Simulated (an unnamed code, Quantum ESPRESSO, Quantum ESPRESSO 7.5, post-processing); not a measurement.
**Gate doping of 1T-GeClBr, 1 layer**

How rigid are the bands of 1T-GeClBr, 1 layer under field-effect doping?

Main program and level: Quantum ESPRESSO 7.5; plane-wave DFT, PBE, GBRV ultrasoft pseudopotentials (geometry by the unnamed code with PAW datasets; geometry under PBE).

Report form: the programs' logs are mostly left out.

## 1. Starting point

The cell holds 3 atoms: 1 Br, 1 Ge and 1 Cl. Its edges and angles: a = 3.164 Å, b = 3.164 Å, c = 24.684 Å, α = 90.0°, β = 90.0°, γ = 120.0°. It derives from GeClBr. Vacuum lies along c.

This sheet is a model structure: its symmetry is held, and its stability is not tested here.

## 2. Geometry from the unnamed code

A relaxation in the unnamed code fixes the structure of this slab for the runs on it.

Input file input.yaml:

```yaml
crystal:
  lattice:
    - [3.16364, 0.0, 0.0]
    - [-1.58182, 2.7397926084, 0.0]
    - [0.0, 0.0, 24.6844938982]
  atoms:
    - { symbol: Br, position: [0.6666666667, 0.3333333333, 0.4456238822] }
    - { symbol: Ge, position: [0.0, 0.0, 0.5061661163] }
    - { symbol: Cl, position: [0.3333333333, 0.6666666667, 0.5543761178] }
kpoints:
  mp_grid: { grid: [12, 12, 1] }
hamiltonian:
  xc: pbe
scf:
  occupations: { method: fermi_dirac, width: 0.05 }
  convergence: { dr2_threshold: 1.0e-08 }
efield:
  axis: 3
  dipole_correction: true
  ramp_position: 0.97
  ramp_width: 0.04
relax:
  f_tol: 0.01
  cell: { fix: [c, alpha, beta] }
output:
  write_potential: true
  write_density: true
  volumetric_format: npy
```

On the command line:

```console
dft run input.yaml --threads 4 --pin off --max-ram 8192MiB --backend cpu --events-out ev --progress --plain --runs-dir out
```

Elapsed: 23 s, on 4 threads of Arm Neoverse V2, shared host; peak memory 0.62 GiB; 87 s of CPU time.

Relaxation path:

| step | energy less that of the first step (eV) | largest force component (eV/Å) | pressure (GPa) | volume (Å³) |
| --- | --- | --- | --- | --- |
| 1 | 0.0000 | 7.0646 | 16.17 | 213.96 |
| 2 | -3.0922 | 4.1442 | 8.93 | 228.61 |
| 3 | -4.7413 | 1.1114 | 3.66 | 250.47 |
| 4 | -5.2258 | 0.3435 | 1.71 | 273.88 |
| 5 | -5.4338 | 0.0788 | 0.52 | 297.99 |
| 6 | -5.4646 | 0.0224 | -0.07 | 313.10 |
| 7 | -5.4648 | 0.0106 | -0.04 | 312.24 |
| 8 | -5.4648 | 0.0007 | -0.04 | 312.28 |
| 9* | -5.5668 | 0.0022 | 0.45 | 312.28 |
| 10 | -5.6108 | 0.0162 | 0.20 | 326.57 |
| 11 | -5.6207 | 0.0438 | -0.16 | 352.59 |
| 12 | -5.6266 | 0.0009 | -0.01 | 343.47 |
| 13* | -5.6273 | 0.0010 | -0.01 | 343.47 |

Relaxation steps marked * repeat the geometry before them on a plane-wave basis chosen anew for their cell, so energy and pressure can jump there.

Forces are held to the 6 operations that the run works with; a distortion that breaks them can't arise in this run.

| cell as run | before | after | change |
| --- | --- | --- | --- |
| a (Å) | 3.164 | 4.008 | +26.7 % |
| b (Å) | 3.164 | 4.008 | +26.7 % |

The atoms that moved most (Å, along periodic axes as changes of fractional coordinates times the final cell, across vacuum about the mean position):

| atom | dx | dy | dz | length |
| --- | --- | --- | --- | --- |
| Cl3 | 0.000 | 0.000 | 0.206 | 0.206 |
| Br1 | 0.000 | 0.000 | -0.177 | 0.177 |
| Ge2 | 0.000 | 0.000 | -0.028 | 0.028 |

The relaxed structure:

```cif
data_structure
_symmetry_space_group_name_H-M 'P 1'
_symmetry_Int_Tables_number 1
_cell_length_a 4.0083
_cell_length_b 4.0083
_cell_length_c 24.6845
_cell_angle_alpha 90.000
_cell_angle_beta 90.000
_cell_angle_gamma 120.000
_cell_volume 343.47
loop_
_atom_site_label
_atom_site_type_symbol
_atom_site_fract_x
_atom_site_fract_y
_atom_site_fract_z
_atom_site_occupancy
Br1 Br 0.66667 0.33333 0.43843 1
Ge2 Ge 0.00000 0.00000 0.50502 1
Cl3 Cl 0.33333 0.66667 0.56271 1
```

Read from the output:

| Quantity | Value |
| --- | --- |
| free energy | -8159.6841 eV |
| Fermi energy | -3.085 eV |
| gap by band count | 2.523 eV |
| symmetry operations | 6 |
| dipole along the normal | -0.02143 e·Å |
| vacuum level at the upper face over a Fermi level inside the gap | 5.644 eV |
| vacuum level at the lower face over a Fermi level inside the gap | 5.365 eV |

## 3. Self-consistent run: neutral sheet, no gate

The neutral sheet is the reference for densities and bands.

Level of this step: plane-wave DFT, PBE, GBRV ultrasoft pseudopotentials (Quantum ESPRESSO 7.5).

Input file g0.in:

```
&control
  prefix = 'g0'
  outdir = './out'
  pseudo_dir = './pseudo'
  calculation = 'scf'
  tprnfor = .true.
  tefield = .true.
  dipfield = .true.
/
&system
  ibrav = 0
  nat = 3
  ntyp = 3
  ecutwfc = 40
  ecutrho = 200
  occupations = 'smearing'
  smearing = 'fd'
  degauss = 0.004
  edir = 3
  emaxpos = 0.222965
  eopreg = 0.01
  eamp = 0.0
  nbnd = 20
/
&electrons
  conv_thr = 1e-07
  mixing_beta = 0.4
  electron_maxstep = 120
  mixing_mode = 'local-TF'
/
ATOMIC_SPECIES
  Br  79.9040  br_pbe_v1.4.uspp.F.UPF
  Ge  72.6300  ge_pbe_v1.4.uspp.F.UPF
  Cl  35.4500  cl_pbe_v1.4.uspp.F.UPF
CELL_PARAMETERS angstrom
  4.00834076643766 0.00000000000000 -0.00000000000000
  -2.00417038321883 3.47132493075980 -0.00000000000000
  -0.00000000000000 -0.00000000000000 24.68449389820000
ATOMIC_POSITIONS crystal
  Br  0.666666666667 0.333333333333 0.438434482086
  Ge  0.000000000000 0.000000000000 0.505024108404
  Cl  0.333333333333 0.666666666667 0.562707525810
K_POINTS automatic
  12 12 1 0 0 0
```

On the command line:

```console
OMP_NUM_THREADS=1 mpirun -n 4 pw.x -nk 4 -in g0.in > g0.out
```

Read from the output:

| Property | Result |
| --- | --- |
| free energy | -3999.2173 eV |
| Fermi energy | -3.174 eV |
| dipole along the normal | -0.02115 e·Å |
| valence top, on the run's zero | -4.501 eV |
| conduction bottom, on the run's zero | -1.976 eV |
| gap by band count | 2.524 eV |

The run needed 13 iterations to bring the estimated error under 1e-07 Ry.

## 4. Density by pp.x

The density shows how far the electrons spill into the vacuum.

Input file g0.rho.in:

```
&inputpp
  prefix = 'g0'
  outdir = './out'
  filplot = 'g0.rho.dat'
  plot_num = 0
/
```

On the command line:

```console
OMP_NUM_THREADS=1 mpirun -n 4 pp.x -in g0.rho.in > g0.rho.out
```

This step gave:

```
electrons by integration : 28.00 e
```

Mean over planes. Table of valence density, planar mean by z:

z (Å), valence density, planar mean (e/Å³) and a bar:
```
        7       0.00 
        8       0.00 
        9       0.01 #
       10       0.15 #############
       11       0.31 ###########################
       12       0.34 ##############################
       13       0.33 #############################
       14       0.34 ##############################
       15       0.05 ####
       16       0.00 
       17       0.00
```

Valence density in the ca plane at fractional y = 0.000, with atoms of Ge within 0.2 Å of it. It is the smooth field of the valence electrons, not physical close to the nuclei.

Ten steps, logarithmic in the rise over the least value, from '0' (0 e/Å³) to '9' (37 e/Å³), each cell a mean:
```
00000000000000000015873100000000000000000000
00000000000000000012432000000000000000000000
00000000000000000001111000000000000000000000
00000000000000000000000000000000000000000000
00000000000000011100000010000000000000000000
00000000000000011100000011000000000000000000
00000000000000001000000000000000000000000000
00000000000000000000000000000000000000000000
00000000000000000011221000000000000000000000
00000000000000000014663100000000000000000000
00000000000000000026994100000000000000000000
```
Columns run along c (16.0 Å, from fractional 0.21 to 0.86 of the cell), rows up along a (4.0 Å). Atoms in or near the plane, at fractional coordinates: Ge at (0.51, 0.00).

## 5. Electrostatic potential

The neutral sheet's potential is written as the reference.

Input file g0.pot.in:

```
&inputpp
  prefix = 'g0'
  outdir = './out'
  filplot = 'g0.pot.dat'
  plot_num = 11
/
```

On the command line:

```console
OMP_NUM_THREADS=1 mpirun -n 4 pp.x -in g0.pot.in > g0.pot.out
```

## 6. Band structure: neutral sheet, no gate

A bands run reads the converged density and follows the path given under K_POINTS.

g0.bands.in, as its differences from the input of step 3:

```diff
@@ -1,7 +1,6 @@
 &control
-  prefix = 'g0'
+  prefix = 'g0.bands'
   outdir = './out'
   pseudo_dir = './pseudo'
-  calculation = 'scf'
-  tprnfor = .true.
+  calculation = 'bands'
   tefield = .true.
@@ -42,3 +41,7 @@
   Cl  0.333333333333 0.666666666667 0.562707525810
-K_POINTS automatic
-  12 12 1 0 0 0
+K_POINTS crystal_b
+4
+  0.0000000000 0.0000000000 0.0000000000 14
+  0.5000000000 0.0000000000 0.0000000000 14
+  0.3333333333 0.3333333333 0.0000000000 14
+  0.0000000000 0.0000000000 0.0000000000 1
```

On the command line:

```console
cp -r out/g0.save out/g0.bands.save
cp out/g0.xml out/g0.bands.xml
OMP_NUM_THREADS=1 mpirun -n 4 pw.x -nk 4 -in g0.bands.in > g0.bands.out
```

Read from the output:

- conduction bottom, on the run's zero: -1.977 eV
- gap by band count: 2.525 eV

Band numbers count within the set of bands kept for display. Electronic bands along the path, in eV, zero at the highest filled level of the SCF mesh; v1 is the highest filled band, c1 the lowest empty one:

| point | v4 | v3 | v2 | v1 | c1 | c2 | c3 | c4 |
| --- | --- | --- | --- | --- | --- | --- | --- | --- |
| Γ | -1.54 | -1.07 | -1.07 | -0.56 | 2.52 | 3.82 | 3.82 | 6.24 |
| halfway | -2.13 | -1.47 | -1.19 | -0.11 | 3.28 | 4.31 | 4.33 | 6.91 |
| M | -2.38 | -1.46 | -1.34 | -0.57 | 3.53 | 4.62 | 4.90 | 6.87 |
| halfway | -2.55 | -1.56 | -1.43 | -0.20 | 4.05 | 4.47 | 4.88 | 7.43 |
| K | -2.93 | -1.58 | -1.46 | 0.00 | 4.36 | 4.56 | 4.86 | 8.54 |
| halfway | -2.00 | -1.57 | -1.31 | -0.02 | 3.73 | 4.03 | 4.53 | 7.19 |
| Γ | -1.54 | -1.07 | -1.07 | -0.56 | 2.52 | 3.82 | 3.82 | 6.24 |

Along this path the valence top lies at K and the conduction bottom at Γ.

## 7. Self-consistent run: charge 0.0173 e against a gate

gate = .true. adds a charged plate at zgate that balances tot_charge; a barrier (block_1 to block_2, block_height) keeps the electrons off it, and dipfield leaves the far side free of field. Negative tot_charge adds electrons. The total energies that the log prints beside a gate are not used here.

g1.in, as its differences from the input of step 3:

```diff
@@ -1,3 +1,3 @@
 &control
-  prefix = 'g0'
+  prefix = 'g1'
   outdir = './out'
@@ -8,2 +8,3 @@
   dipfield = .true.
+  gate = .true.
 /
@@ -22,2 +23,8 @@
   eamp = 0.0
+  zgate = 0.234965
+  block = .true.
+  block_1 = 0.153943
+  block_2 = 0.315988
+  block_height = 2.0
+  tot_charge = 0.0173
   nbnd = 20
@@ -29,2 +36,3 @@
   mixing_mode = 'local-TF'
+  startingpot = 'file'
 /
```

On the command line:

```console
cp -r out/g0.save out/g1.save
OMP_NUM_THREADS=1 mpirun -n 4 pw.x -nk 4 -in g1.in > g1.out
```

Read from the output:

- Fermi energy: -4.400 eV

The run needed 12 iterations to bring the estimated error under 1e-07 Ry.

## 8. Density by pp.x

Input file g1.rho.in:

```
&inputpp
  prefix = 'g1'
  outdir = './out'
  filplot = 'g1.rho.dat'
  plot_num = 0
/
```

On the command line:

```console
OMP_NUM_THREADS=1 mpirun -n 4 pp.x -in g1.rho.in > g1.rho.out
```

Read from the output:

```
electrons by integration : 27.98 e
```

The density integrates to 27.983 electrons, as the 27.98 of the input ask.

## 9. Electrostatic potential

The potential should show the barrier, the kink at the plate, the step of the dipole correction and a flat far side.

Input file g1.pot.in:

```
&inputpp
  prefix = 'g1'
  outdir = './out'
  filplot = 'g1.pot.dat'
  plot_num = 11
/
```

On the command line:

```console
OMP_NUM_THREADS=1 mpirun -n 4 pp.x -in g1.pot.in > g1.pot.out
```

Electrostatic potential energy of an electron, with the sawtooth; zero at the Fermi level. The potential energy, planar mean by z:

| z (Å) | potential energy, planar mean (eV) |
| --- | --- |
| 0 | 6.80 |
| 1 | 6.80 |
| 2 | 6.80 |
| 3 | 6.80 |
| 4 | 28.8 |
| 5 | 34.0 |
| 6 | 34.6 |
| 7 | 34.4 |
| 8 | 6.93 |
| 9 | 6.61 |
| 10 | 3.59 |
| 11 | 6.40 |
| 12 | -2.76 |
| 13 | -2.50 |
| 14 | -6.48 |
| 15 | 5.99 |
| 16 | 6.77 |
| 17 | 6.80 |
| 18 | 6.80 |
| 19 | 6.80 |
| 20 | 6.80 |
| 21 | 6.80 |
| 22 | 6.80 |
| 23 | 6.80 |
| 24 | 6.80 |

## 10. Induced charge

Table of planar mean by z:

| z (Å) | planar mean (e/Å³) |
| --- | --- |
| 5 | -2.7e-8 |
| 6 | -5.8e-7 |
| 7 | -1.2e-5 |
| 8 | -8.8e-5 |
| 9 | -3.0e-4 |
| 10 | -6.6e-4 |
| 11 | -2.4e-4 |
| 12 | 7.6e-5 |
| 13 | -3.4e-5 |
| 14 | -7.9e-5 |
| 15 | 7.5e-6 |
| 16 | 1.1e-6 |
| 17 | 3.4e-8 |

The running integral, electrons below z by z:

| z (Å) | running integral, electrons below z (e/Å²) |
| --- | --- |
| 5.5 | -4.9e-8 |
| 6.0 | -2.3e-7 |
| 6.5 | -1.0e-6 |
| 7.0 | -4.7e-6 |
| 7.5 | -2.0e-5 |
| 8.0 | -5.6e-5 |
| 8.5 | -1.2e-4 |
| 9.0 | -2.4e-4 |
| 9.5 | -4.7e-4 |
| 10.0 | -8.1e-4 |
| 10.5 | -0.00104 |
| 11.0 | -0.00119 |
| 11.5 | -0.00124 |
| 12.0 | -0.00120 |
| 12.5 | -0.00118 |
| 13.0 | -0.00120 |
| 13.5 | -0.00120 |
| 14.0 | -0.00123 |
| 14.5 | -0.00125 |
| 15.0 | -0.00125 |
| 15.5 | -0.00124 |
| 16.0 | -0.00124 |
| 16.5 | -0.00124 |
| 17.0 | -0.00124 |
| 17.5 | -0.00124 |
| 18.0 | -0.00124 |
| 18.5 | -0.00124 |
| 19.0 | -0.00124 |
| 19.5 | -0.00124 |
| 20.0 | -0.00124 |
| 20.5 | -0.00124 |
| 21.0 | -0.00124 |
| 21.5 | -0.00124 |
| 22.0 | -0.00124 |
| 22.5 | -0.00124 |
| 23.0 | -0.00124 |
| 23.5 | -0.00124 |
| 24.0 | -0.00124 |
| 24.5 | -0.00124 |

## 11. Ground state: charge 0.052 e against a gate

g2.in, as its differences from the input of step 7:

```diff
@@ -1,3 +1,3 @@
 &control
-  prefix = 'g1'
+  prefix = 'g2'
   outdir = './out'
@@ -28,3 +28,3 @@
   block_height = 2.0
-  tot_charge = 0.0173
+  tot_charge = 0.052
   nbnd = 20
```

On the command line:

```console
cp -r out/g1.save out/g2.save
OMP_NUM_THREADS=1 mpirun -n 4 pw.x -nk 4 -in g2.in > g2.out
```

This step gave:

```
Fermi energy : -4.613 eV
```

## 12. Density by pp.x

Input file g2.rho.in:

```
&inputpp
  prefix = 'g2'
  outdir = './out'
  filplot = 'g2.rho.dat'
  plot_num = 0
/
```

On the command line:

```console
OMP_NUM_THREADS=1 mpirun -n 4 pp.x -in g2.rho.in > g2.rho.out
```

Numbers from this step:

| Property | Result |
| --- | --- |
| electrons by integration | 27.95 e |

## 13. Electrostatic potential

The vacuum level is read from the electrostatic potential (plot_num = 11), averaged over planes.

Input file g2.pot.in:

```
&inputpp
  prefix = 'g2'
  outdir = './out'
  filplot = 'g2.pot.dat'
  plot_num = 11
/
```

On the command line:

```console
OMP_NUM_THREADS=1 mpirun -n 4 pp.x -in g2.pot.in > g2.pot.out
```

## 14. Band structure: charge 0.052 e against a gate

g2.bands.in, as its differences from the input of step 6:

```diff
@@ -1,3 +1,3 @@
 &control
-  prefix = 'g0.bands'
+  prefix = 'g2.bands'
   outdir = './out'
@@ -7,2 +7,3 @@
   dipfield = .true.
+  gate = .true.
 /
@@ -21,2 +22,8 @@
   eamp = 0.0
+  zgate = 0.234965
+  block = .true.
+  block_1 = 0.153943
+  block_2 = 0.315988
+  block_height = 2.0
+  tot_charge = 0.052
   nbnd = 20
```

On the command line:

```console
cp -r out/g2.save out/g2.bands.save
cp out/g2.xml out/g2.bands.xml
OMP_NUM_THREADS=1 mpirun -n 4 pw.x -nk 4 -in g2.bands.in > g2.bands.out
```

Numbers from this step:

* valence top, on the run's zero: -4.722 eV
* conduction bottom, on the run's zero: -2.192 eV
* gap by band count: 2.530 eV

Band numbers count within the set of bands kept for display. The electronic bands at the labelled points (eV, zero at the Fermi level; v1 is the highest filled band, c1 the lowest empty one):

| point | v4 | v3 | v2 | v1 | c1 | c2 | c3 | c4 |
| --- | --- | --- | --- | --- | --- | --- | --- | --- |
| Γ | -1.65 | -1.15 | -1.15 | -0.62 | 2.42 | 3.70 | 3.70 | 6.33 |
| halfway | -2.23 | -1.55 | -1.28 | -0.21 | 3.18 | 4.18 | 4.22 | 7.02 |
| M | -2.49 | -1.54 | -1.43 | -0.67 | 3.43 | 4.50 | 4.80 | 6.82 |
| halfway | -2.67 | -1.66 | -1.51 | -0.30 | 3.94 | 4.37 | 4.78 | 7.38 |
| K | -3.04 | -1.70 | -1.52 | -0.11 | 4.27 | 4.46 | 4.74 | 8.57 |
| halfway | -2.13 | -1.64 | -1.40 | -0.13 | 3.61 | 3.95 | 4.41 | 7.27 |
| Γ | -1.65 | -1.15 | -1.15 | -0.62 | 2.42 | 3.70 | 3.70 | 6.33 |

Along this path the valence top lies at K and the conduction bottom at Γ.

## 15. Induced charge

Table of planar mean by z:

z (Å), planar mean (e/Å³) and a bar from the least value:
```
        5    0.00000 ############################
        6    0.00000 ############################
        7   -0.00001 ###########################
        8   -0.00012 ##########################
        9   -0.00078 ##################
       10   -0.00224 
       11   -0.00072 ###################
       12    0.00020 ##############################
       13   -0.00010 ##########################
       14   -0.00024 #########################
       15    0.00002 ############################
       16    0.00000 ############################
       17    0.00000 ############################
```

Running integral, electrons below z against z:

| z (Å) | running integral, electrons below z (e/Å²) |
| --- | --- |
| 6 | -2.3e-7 |
| 7 | -4.7e-6 |
| 8 | -6.6e-5 |
| 9 | -4.6e-4 |
| 10 | -0.00221 |
| 11 | -0.00352 |
| 12 | -0.00358 |
| 13 | -0.00360 |
| 14 | -0.00370 |
| 15 | -0.00375 |
| 16 | -0.00374 |
| 17 | -0.00374 |
| 18 | -0.00374 |
| 19 | -0.00374 |
| 20 | -0.00374 |
| 21 | -0.00374 |
| 22 | -0.00374 |
| 23 | -0.00374 |
| 24 | -0.00374 |

## 16. SCF with pw.x: charge 0.104 e against a gate

g3.in, as its differences from the input of step 11:

```diff
@@ -1,3 +1,3 @@
 &control
-  prefix = 'g2'
+  prefix = 'g3'
   outdir = './out'
@@ -28,3 +28,3 @@
   block_height = 2.0
-  tot_charge = 0.052
+  tot_charge = 0.104
   nbnd = 20
```

On the command line:

```console
cp -r out/g2.save out/g3.save
OMP_NUM_THREADS=1 mpirun -n 4 pw.x -nk 4 -in g3.in > g3.out
```

This step gave:

```
Fermi energy : -4.883 eV
```

## 17. Density by pp.x

Input file g3.rho.in:

```
&inputpp
  prefix = 'g3'
  outdir = './out'
  filplot = 'g3.rho.dat'
  plot_num = 0
/
```

On the command line:

```console
OMP_NUM_THREADS=1 mpirun -n 4 pp.x -in g3.rho.in > g3.rho.out
```

Read from the output:

```
electrons by integration : 27.90 e
```

## 18. Potential by pp.x

Input file g3.pot.in:

```
&inputpp
  prefix = 'g3'
  outdir = './out'
  filplot = 'g3.pot.dat'
  plot_num = 11
/
```

On the command line:

```console
OMP_NUM_THREADS=1 mpirun -n 4 pp.x -in g3.pot.in > g3.pot.out
```

Each curve counts from the Fermi level of its own run.

The runs together. The potential energy by z:

| z (Å) | 1.2×10¹³ holes per cm² (eV) | 3.7×10¹³ holes per cm² (eV) | 7.5×10¹³ holes per cm² (eV) |
| --- | --- | --- | --- |
| 0 | 6.80 | 6.82 | 6.81 |
| 1 | 6.80 | 6.82 | 6.81 |
| 2 | 6.80 | 6.82 | 6.81 |
| 3 | 6.80 | 6.82 | 6.81 |
| 4 | 28.8 | 28.9 | 28.8 |
| 5 | 34.0 | 34.0 | 34.0 |
| 6 | 34.6 | 36.5 | 39.2 |
| 7 | 34.4 | 35.8 | 37.8 |
| 8 | 6.93 | 7.89 | 9.28 |
| 9 | 6.61 | 7.13 | 7.86 |
| 10 | 3.59 | 3.78 | 4.00 |
| 11 | 6.40 | 6.48 | 6.53 |
| 12 | -2.76 | -2.70 | -2.66 |
| 13 | -2.50 | -2.46 | -2.46 |
| 14 | -6.48 | -6.45 | -6.47 |
| 15 | 5.99 | 6.01 | 6.00 |
| 16 | 6.77 | 6.79 | 6.78 |
| 17 | 6.80 | 6.82 | 6.81 |
| 18 | 6.80 | 6.82 | 6.81 |
| 19 | 6.80 | 6.82 | 6.81 |
| 20 | 6.80 | 6.82 | 6.81 |
| 21 | 6.80 | 6.82 | 6.81 |
| 22 | 6.80 | 6.82 | 6.81 |
| 23 | 6.80 | 6.82 | 6.81 |
| 24 | 6.80 | 6.82 | 6.81 |

(Part 1 of 2 ends here.)

[Logs are printed without paths, hosts, clocks, repeated set-up lines and the standing remarks that a program may print on its own settings, such as how far it seeks lower states.]

[Hosts, paths, dates, database ids (printed as entryN), source tags and the programs' standing remarks are cut or masked in the printed files.]

[Maps of the electrostatic potential energy from the unnamed code leave out the sawtooth potential of an applied field or a dipole correction, so their vacuum need not be flat; planar profiles and work functions include it.]
